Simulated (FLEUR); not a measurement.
# GdB2Rh3: parallel and opposed starts

A self-consistent run ends on one state, which hangs on the start. Several orders of GdB2Rh3 are started in FLEUR and their energies compared.

Calculated with FLEUR MaX-R8.1; LDA (VWN) with U = 6 eV on Gd f; all-electron FLAPW, Dirac cores, scalar-relativistic bands.

## 1. The starting structure

Symmetry: P6/mmm, No. 191, hexagonal system. The conventional cell has a = 5.403 Å, b = 5.403 Å, c = 3.112 Å, α = 90.00°, β = 90.00°, γ = 120.00°. Nearest to Gd lie 2 Gd at 3.11 Å and 12 Rh at 3.12 Å and 6 B at 3.12 Å. B has 6 Rh at 2.20 Å and 5 B at 3.11 to 3.12 Å and 3 Gd at 3.12 Å nearest. Nearest to Rh lie 4 B at 2.20 Å and 6 Rh at 2.70 to 3.11 Å and 4 Gd at 3.12 Å. Farther neighbours are not listed.

As a file:

```xyz
6
Lattice="5.4030 0.0000 0.0000 -2.7015 4.6791 0.0000 0.0000 0.0000 3.1120" Properties=species:S:1:pos:R:3 pbc="T T T"
Gd    0.0000    0.0000    0.0000
B     0.0000    3.1194    0.0000
B     2.7015    1.5597    0.0000
Rh    2.7015    0.0000    1.5560
Rh    1.3507    2.3396    1.5560
Rh   -1.3507    2.3396    1.5560
```

## 2. Order 1, typed as ferro +

The parallel start is the test of whether parallel moments hold. The U counters the self-interaction that shrinks the moments of a localised shell.

The file n_mmp_mat seeds the f occupations with whole cubic orbitals by Hund's first rule, so that the U acts from the first pass. inpgen writes inp.xml from crystal.txt; cutoffs, mixing, functional, smearing and local orbitals are then set in the file. The k list default-1 (kpts.xml, not shown) is a Γ-centred 6×6×10 mesh; where the ranks do not divide the number of points, some are split in two of half the weight.

File inp.xml:

```
<?xml version="1.0" encoding="UTF-8" standalone="no"?>
<fleurInput fleurInputVersion="0.39">
   <comment>
      GdB2Rh3
   </comment>
   <calculationSetup>
      <cutoffs Kmax="4.08" Gmax="12.2" GmaxXC="12.2" numbands="0"/>
      <scfLoop itmax="130" minDistance="0.0001" maxIterBroyd="15" imix="Anderson" alpha="0.05" precondParam="0.0" spinf="2.0" sdNocoIR="T"/>
      <coreElectrons ctail="T" frcor="F" kcrel="0" coretail_lmax="0"/>
      <xcFunctional name="vwn" relativisticCorrections="F"/>
      <magnetism jspins="2"/>
      <soc l_soc="F" theta="0.0" phi="0.0" spav="F"/>
      <expertModes spex="0" secvar="F"/>
      <geometryOptimization l_f="F" forcealpha="1.0" forcemix="BFGS" epsdisp="0.00001" epsforce="0.00001"/>
      <ldaU l_linMix="F" mixParam="0.05" spinf="1.0"/>
   </calculationSetup>
   <cell>
      <bzIntegration valenceElectrons="69.0" mode="hist" fermiSmearingEnergy="0.00293995">
         <kPointListSelection listName="default-1"/>
         <xi:include xmlns:xi="http://www.w3.org/2001/XInclude" href="kpts.xml"> </xi:include>
      </bzIntegration>
      <xi:include xmlns:xi="http://www.w3.org/2001/XInclude" href="sym.xml"> </xi:include>
      <bulkLattice scale="1.0">
         <bravaisMatrix>
            <row-1>   10.2101902511571065     0.0000000000188973     0.0000000000000000</row-1>
            <row-2>   -5.1050951255880017     8.8422841349717398     0.0000000000000000</row-2>
            <row-3>    0.0000000000000000     0.0000000000000000     5.8808276997551996</row-3>
         </bravaisMatrix>
      </bulkLattice>
   </cell>
   <atomSpecies>
      <species name="Gadolinium7.001" element="Gd" atomicNumber="64">
         <mtSphere radius="2.8" gridPoints="925" logIncrement="0.014"/>
         <atomicCutoffs lmax="10" lnonsphr="8"/>
         <electronConfig flipSpins="F">
            <coreConfig>(1s1/2) (2s1/2) (2p1/2) (2p3/2) (3s1/2) (3p1/2) (3p3/2) (4s1/2) (3d3/2) (3d5/2) (4p1/2) (4p3/2) (4d3/2) (4d5/2)</coreConfig>
            <valenceConfig>(5s1/2) (5p1/2) (5p3/2) (6s1/2) (4f5/2) (4f7/2) (5d3/2) (5d5/2)</valenceConfig>
            <stateOccupation state="(4f5/2)" spinUp="2.5005" spinDown="0.4995"/>
            <stateOccupation state="(4f7/2)" spinUp="4.0" spinDown="0.0"/>
            <stateOccupation state="(5d3/2)" spinUp="0.4" spinDown="0.0"/>
            <stateOccupation state="(5d5/2)" spinUp="0.6" spinDown="0.0"/>
         </electronConfig>
         <energyParameters s="6" p="6" d="5" f="4"/>
         <ldaU l="3" U="6.0" J="0.0" l_amf="F"/>
         <lo type="SCLO" l="0" n="5" eDeriv="0"/>
         <lo type="SCLO" l="1" n="5" eDeriv="0"/>
      </species>
      <species name="Boron (B)" element="B" atomicNumber="5">
         <mtSphere radius="1.47" gridPoints="487" logIncrement="0.021"/>
         <atomicCutoffs lmax="6" lnonsphr="4"/>
         <electronConfig flipSpins="F">
            <coreConfig>(1s1/2)</coreConfig>
            <valenceConfig>(2s1/2) (2p1/2) (2p3/2)</valenceConfig>
            <stateOccupation state="(2p1/2)" spinUp="0.166667" spinDown="0.166667"/>
            <stateOccupation state="(2p3/2)" spinUp="0.333333" spinDown="0.333333"/>
         </electronConfig>
         <energyParameters s="2" p="2" d="3" f="4"/>
      </species>
      <species name="Rhodium (Rh)" element="Rh" atomicNumber="45">
         <mtSphere radius="2.49" gridPoints="823" logIncrement="0.016"/>
         <atomicCutoffs lmax="10" lnonsphr="8"/>
         <electronConfig flipSpins="F">
            <coreConfig>(1s1/2) (2s1/2) (2p1/2) (2p3/2) (3s1/2) (3p1/2) (3p3/2) (4s1/2) (3d3/2) (3d5/2)</coreConfig>
            <valenceConfig>(4p1/2) (4p3/2) (5s1/2) (4d3/2) (4d5/2)</valenceConfig>
            <stateOccupation state="(5s1/2)" spinUp="0.500000" spinDown="0.500000"/>
            <stateOccupation state="(4d3/2)" spinUp="1.600000" spinDown="1.600000"/>
            <stateOccupation state="(4d5/2)" spinUp="2.400000" spinDown="2.400000"/>
         </electronConfig>
         <energyParameters s="5" p="5" d="4" f="4"/>
         <lo type="SCLO" l="1" n="4" eDeriv="0"/>
      </species>
   </atomSpecies>
   <atomGroups>
      <atomGroup species="Gadolinium7.001">
         <relPos label="                   1">.0000000000 .0000000000 .0000000000</relPos>
         <force calculate="T" relaxXYZ="TTT"/>
      </atomGroup>
      <atomGroup species="Boron (B)">
         <relPos label="                   2">1.000/3.000 -1.000/3.000 .0000000000</relPos>
         <relPos label="                   3">-1.000/3.000 1.000/3.000 .0000000000</relPos>
         <force calculate="T" relaxXYZ="TTT"/>
      </atomGroup>
      <atomGroup species="Rhodium (Rh)">
         <relPos label="                   4">1.000/2.000 .0000000000 1.000/2.000</relPos>
         <relPos label="                   5">1.000/2.000 1.000/2.000 1.000/2.000</relPos>
         <relPos label="                   6">.0000000000 1.000/2.000 1.000/2.000</relPos>
         <force calculate="T" relaxXYZ="TTT"/>
      </atomGroup>
   </atomGroups>
   <output dos="F" band="F" slice="F">
      <bandDOS minEnergy="-.5*Htr" maxEnergy="0.5*Htr" sigma="0.015" storeEVData="T"/>
      <plotting iplot="0" polar="F">
         <plot TwoD="T" vec1="  1.0  0.0  0.0" vec2="  0.0  1.0  0.0" vec3="  0.0  0.0  1.0" zero="  0.0  0.0  0.0" file="plot"/>
      </plotting>
      <moessbauerParams electricFieldGradient="F" isomerShift="F" coreHyperfine="F" valenceHyperfine="F"/>
   </output>
</fleurInput>
```

File crystal.txt:

```
GdB2Rh3
&input film=F cartesian=F /
5.40299999997  0.00000000001  0.00000000000
-2.70149999999  4.67913525662  0.00000000000
0.00000000000  0.00000000000  3.11200000000
1.8897261246
1.0 1.0 1.0

6
64 0.00000000000  0.00000000000  0.00000000000 : 7.001
5 0.33333333333  0.66666666667  0.00000000000
5 0.66666666667  0.33333333333  0.00000000000
45 0.50000000000  0.00000000000  0.50000000000
45 0.50000000000  0.50000000000  0.50000000000
45 0.00000000000  0.50000000000  0.50000000000

&kpt div1=6 div2=6 div3=10 gamma=T /
```

On the command line:

```
$ OMP_NUM_THREADS=1 inpgen -f crystal.txt > inpgen.log  # inp.xml is then edited as shown
$ OMP_NUM_THREADS=1 mpirun -n 4 fleur_MPI > fleur.log
```

The log of the run:

```text
Welcome to FLEUR        (www.flapw.de)
      MaX-Release 8.1          (www.max-centre.eu)

 ========== k-point set info ==========
 Selected k-point list: default-1
 k-point list type: mesh
 0 x 0 x 0
 Number of k points: 44

 ------------Calculation Setup---------------------------
 Number of MPI-tasks      :            4
 Number of PE/node        :            4
 Number of OMP-threads    :            1
 k-points in parallel     :            4
 pe's per k-point         :            1
 No of k-point loops      :           11
 Eigenvalue solver        :       lapack
 Number of basis functions:          664
 Approximate size of matrices (H+S) per k-point:         0.007 GB
 --------------------------------------------------------
Nuclear radius smaller than smallest radial mesh point for atom type 2 -- skipping its core isomer shift
 Iteration:     1   Distance:      22.04940968 me/bohr^3
Nuclear radius smaller than smallest radial mesh point for atom type 2 -- skipping its core isomer shift
 Iteration:     2   Distance:      17.83908779 me/bohr^3
Nuclear radius smaller than smallest radial mesh point for atom type 2 -- skipping its core isomer shift
 Iteration:     3   Distance:      13.03303557 me/bohr^3
Nuclear radius smaller than smallest radial mesh point for atom type 2 -- skipping its core isomer shift
 Iteration:     4   Distance:       6.85369370 me/bohr^3
Nuclear radius smaller than smallest radial mesh point for atom type 2 -- skipping its core isomer shift
 Iteration:     5   Distance:       5.30498583 me/bohr^3
Nuclear radius smaller than smallest radial mesh point for atom type 2 -- skipping its core isomer shift
 Iteration:     6   Distance:       1.46664230 me/bohr^3
Nuclear radius smaller than smallest radial mesh point for atom type 2 -- skipping its core isomer shift
 Iteration:     7   Distance:       1.07970432 me/bohr^3
Nuclear radius smaller than smallest radial mesh point for atom type 2 -- skipping its core isomer shift
 Iteration:     8   Distance:       0.44664865 me/bohr^3
Nuclear radius smaller than smallest radial mesh point for atom type 2 -- skipping its core isomer shift
 Iteration:     9   Distance:       0.46865581 me/bohr^3
Nuclear radius smaller than smallest radial mesh point for atom type 2 -- skipping its core isomer shift
 Iteration:    10   Distance:       0.11987546 me/bohr^3
Nuclear radius smaller than smallest radial mesh point for atom type 2 -- skipping its core isomer shift
 Iteration:    11   Distance:       0.07992902 me/bohr^3
Nuclear radius smaller than smallest radial mesh point for atom type 2 -- skipping its core isomer shift
 Iteration:    12   Distance:       0.01624205 me/bohr^3
Nuclear radius smaller than smallest radial mesh point for atom type 2 -- skipping its core isomer shift
 Iteration:    13   Distance:       0.01486060 me/bohr^3
Nuclear radius smaller than smallest radial mesh point for atom type 2 -- skipping its core isomer shift
 Iteration:    14   Distance:       0.00429340 me/bohr^3
Nuclear radius smaller than smallest radial mesh point for atom type 2 -- skipping its core isomer shift
 Iteration:    15   Distance:       0.00296632 me/bohr^3
Nuclear radius smaller than smallest radial mesh point for atom type 2 -- skipping its core isomer shift
 Iteration:    16   Distance:       0.00286706 me/bohr^3
Nuclear radius smaller than smallest radial mesh point for atom type 2 -- skipping its core isomer shift
 Iteration:    17   Distance:       0.00223949 me/bohr^3
Nuclear radius smaller than smallest radial mesh point for atom type 2 -- skipping its core isomer shift
 Iteration:    18   Distance:       0.00070774 me/bohr^3
Nuclear radius smaller than smallest radial mesh point for atom type 2 -- skipping its core isomer shift
 Iteration:    19   Distance:       0.00033024 me/bohr^3
Nuclear radius smaller than smallest radial mesh point for atom type 2 -- skipping its core isomer shift
 Iteration:    20   Distance:       0.00018180 me/bohr^3
Nuclear radius smaller than smallest radial mesh point for atom type 2 -- skipping its core isomer shift
 Iteration:    21   Distance:       0.00009603 me/bohr^3

 ********************************************************************
 Run finished successfully
 Stop message:
   all done
 ********************************************************************

--- out.xml (last complete iteration) ---
<iteration numberForCurrentRun="   21" overallNumber="   21">
         [... left out ...]
         <bandgap value="0.0012958749" units="eV"/>
         <sumValenceSingleParticleEnergies value="-14.0774937978" units="Htr"/>
         <FermiEnergy value="0.4557948584" units="Htr"/>
         <valenceDensity>
            <mtCharges spin="1">
               <mtCharge atomType="1" total="11.6508516" s="1.1038277" p="3.0117022" d="0.5398929" f="6.9873561"/>
               <mtCharge atomType="2" total="0.5750725" s="0.2236468" p="0.3399818" d="0.0100985" f="0.0011690"/>
               <mtCharge atomType="3" total="7.0243019" s="0.2079759" p="3.2217005" d="3.5600354" f="0.0268251"/>
            </mtCharges>
            <mtCharges spin="2">
               <mtCharge atomType="1" total="4.5110041" s="1.0885151" p="2.9801748" d="0.3791868" f="0.0555361"/>
               <mtCharge atomType="2" total="0.5793972" s="0.2252736" p="0.3427923" d="0.0099796" f="0.0011727"/>
               <mtCharge atomType="3" total="7.0590921" s="0.2099636" p="3.2172903" d="3.5974986" f="0.0266248"/>
            </mtCharges>
            <spinDependentCharge spin="1" total="38.0694874" interstitial="4.1955851" mtSpheres="33.8739023"/>
            <spinDependentCharge spin="2" total="30.9305126" interstitial="4.0834378" mtSpheres="26.8470747"/>
            <totalCharge value="69.0000000000"/>
         </valenceDensity>
         [... left out ...]
         <allElectronCharges>
            <spinDependentCharge spin="1" total="108.0694874" interstitial="4.1991008" mtSpheres="103.8703866"/>
            <spinDependentCharge spin="2" total="100.9305125" interstitial="4.0869516" mtSpheres="96.8435609"/>
            <totalCharge value="208.9999999352"/>
         </allElectronCharges>
         <magneticMomentsInMTSpheres units="muBohr">
            <globalMagMoment atomType="1" vec="0.00000   0.00000   7.13985"/>
            <localMagMoment atomType="1" vec="0.00000   0.00000   7.13985"/>
            <globalMagMoment atomType="2" vec="0.00000   0.00000  -0.00432"/>
            <localMagMoment atomType="2" vec="0.00000   0.00000  -0.00432"/>
            <globalMagMoment atomType="3" vec="0.00000   0.00000  -0.03479"/>
            <localMagMoment atomType="3" vec="0.00000   0.00000  -0.03479"/>
         </magneticMomentsInMTSpheres>
         <moessbauerParams unitsHFF="kG" unitsIS="e/bohr^3" unitsEFG="Htr/bohr^2">
         </moessbauerParams>
         <totalEnergy value="   -25664.6049200711" units="Htr">
            <sumOfEigenvalues value="   -15497.1662416051">
               <coreElectrons value="-15483.0887478073"/>
               <valenceElectrons value="-14.0774937978"/>
            </sumOfEigenvalues>
            <densityCoulombPotentialIntegral value="-41915.5358457644"/>
            <densityEffectivePotentialIntegral value="-42782.3484602891"/>
            <chargeDenXCDenIntegral value="-653.6756473482"/>
            <FockExchangeEnergyValence value="0.0000000000"/>
            <FockExchangeEnergyCore value="0.0000000000"/>
            <atomTypeDependentContributions atomType="1">
               <electronNucleiInteractionDifferentMTs value="13838.2431729422"/>
               <MadelungTerm value="-34.3264329484"/>
            </atomTypeDependentContributions>
            <atomTypeDependentContributions atomType="2">
               <electronNucleiInteractionDifferentMTs value="52.7241593116"/>
               <MadelungTerm value="-7.0978438653"/>
            </atomTypeDependentContributions>
            <atomTypeDependentContributions atomType="3">
               <electronNucleiInteractionDifferentMTs value="17352.8704406852"/>
               <MadelungTerm value="-53.8505218166"/>
            </atomTypeDependentContributions>
            <dftUCorrection value="-0.7690030446"/>
            <tkbTimesEntropy value="0.0017366078"/>
            <freeEnergy value="-25664.6066566789"/>
            <extrapolationTo0K value="-25664.6057883750"/>
         </totalEnergy>
         <ldaUDensityMatrix>
            <densityMatrixFor spin="1" atomType="1" uIndex="1" l="3" U="6.00000000" J="0.00000000">
               (+0.99879,+0.00000) (+0.00000,+0.00000) (+0.00000,+0.00000) (+0.00000,+0.00000) (+0.00000,+0.00000) (+0.00000,+0.00000) (-0.00003,+0.00000)
               (+0.00000,+0.00000) (+0.99887,+0.00000) (+0.00000,+0.00000) (+0.00000,+0.00000) (+0.00000,+0.00000) (+0.00000,+0.00000) (+0.00000,+0.00000)
               (+0.00000,+0.00000) (+0.00000,+0.00000) (+0.99819,+0.00000) (+0.00000,+0.00000) (+0.00000,+0.00000) (+0.00000,+0.00000) (+0.00000,+0.00000)
               (+0.00000,+0.00000) (+0.00000,+0.00000) (+0.00000,+0.00000) (+0.99564,+0.00000) (+0.00000,+0.00000) (+0.00000,+0.00000) (+0.00000,+0.00000)
               (+0.00000,+0.00000) (+0.00000,+0.00000) (+0.00000,+0.00000) (+0.00000,+0.00000) (+0.99819,+0.00000) (+0.00000,+0.00000) (+0.00000,+0.00000)
               (+0.00000,+0.00000) (+0.00000,+0.00000) (+0.00000,+0.00000) (+0.00000,+0.00000) (+0.00000,+0.00000) (+0.99887,+0.00000) (+0.00000,+0.00000)
               (-0.00003,+0.00000) (+0.00000,+0.00000) (+0.00000,+0.00000) (+0.00000,+0.00000) (+0.00000,+0.00000) (+0.00000,+0.00000) (+0.99879,+0.00000)
            </densityMatrixFor>
            <densityMatrixFor spin="2" atomType="1" uIndex="1" l="3" U="6.00000000" J="0.00000000">
               (+0.00814,+0.00000) (+0.00000,+0.00000) (+0.00000,+0.00000) (+0.00000,+0.00000) (+0.00000,+0.00000) (+0.00000,+0.00000) (-0.00219,+0.00000)
               (+0.00000,+0.00000) (+0.01022,+0.00000) (+0.00000,+0.00000) (+0.00000,+0.00000) (+0.00000,+0.00000) (+0.00000,+0.00000) (+0.00000,+0.00000)
               (+0.00000,+0.00000) (+0.00000,+0.00000) (+0.00657,+0.00000) (+0.00000,+0.00000) (+0.00000,+0.00000) (+0.00000,+0.00000) (+0.00000,+0.00000)
               (+0.00000,+0.00000) (+0.00000,+0.00000) (+0.00000,+0.00000) (+0.00568,+0.00000) (+0.00000,+0.00000) (+0.00000,+0.00000) (+0.00000,+0.00000)
               (+0.00000,+0.00000) (+0.00000,+0.00000) (+0.00000,+0.00000) (+0.00000,+0.00000) (+0.00657,+0.00000) (+0.00000,+0.00000) (+0.00000,+0.00000)
               (+0.00000,+0.00000) (+0.00000,+0.00000) (+0.00000,+0.00000) (+0.00000,+0.00000) (+0.00000,+0.00000) (+0.01022,+0.00000) (+0.00000,+0.00000)
               (-0.00219,+0.00000) (+0.00000,+0.00000) (+0.00000,+0.00000) (+0.00000,+0.00000) (+0.00000,+0.00000) (+0.00000,+0.00000) (+0.00814,+0.00000)
            </densityMatrixFor>
         </ldaUDensityMatrix>
         <ldaUDensityMatrixConvergence>
            <distance spin="1" distance="0.000000"/>
            <distance spin="2" distance="0.000000"/>
         </ldaUDensityMatrixConvergence>
         <densityConvergence units="me/bohr^3">
            <chargeDensity spin="1" distance="0.0000589357"/>
            <chargeDensity spin="2" distance="0.0000669998"/>
            <overallChargeDensity distance="0.0000818742"/>
            <spinDensity distance="0.0000960281"/>
         </densityConvergence>
      </iteration>
```

The job ended after 67 s (4 MPI ranks of AMD EPYC 9R14 (Zen 4), shared host; peak memory 0.39 GiB).

Spin moment in the muffin-tin sphere by atom:

```tsv
atom	spin moment in the muffin-tin sphere (μB)
Gd1	7.14
B2	0.00
B3	0.00
Rh4	-0.03
Rh5	-0.03
Rh6	-0.03
```

Numbers from this step:

| Quantity | Value |
| --- | --- |
| free energy | -698369.5246 eV |
| program's band gap on this mesh (in a metal only a level spacing) | 0.001296 eV |
| magnetization | 7.139 μB |
| final state | ferromagnetic |

After 21 cycles the largest moment stands at 7.14 μB.

[end of part 1 of 3]

[Logs and program files are shortened in this print: banners, set-up blocks, solver, clock and traceback lines can be left out without a mark of their own.]

[Logs are printed without paths, hosts, clocks, repeated set-up lines and the standing remarks that a program may print on its own settings, such as how far it seeks lower states.]

[Hosts, paths, dates, database ids (printed as entryN), source tags and the programs' standing remarks are cut or masked in the printed files.]

[Where a cell is said to come from a database of computed structures, the database is the Materials Project.]
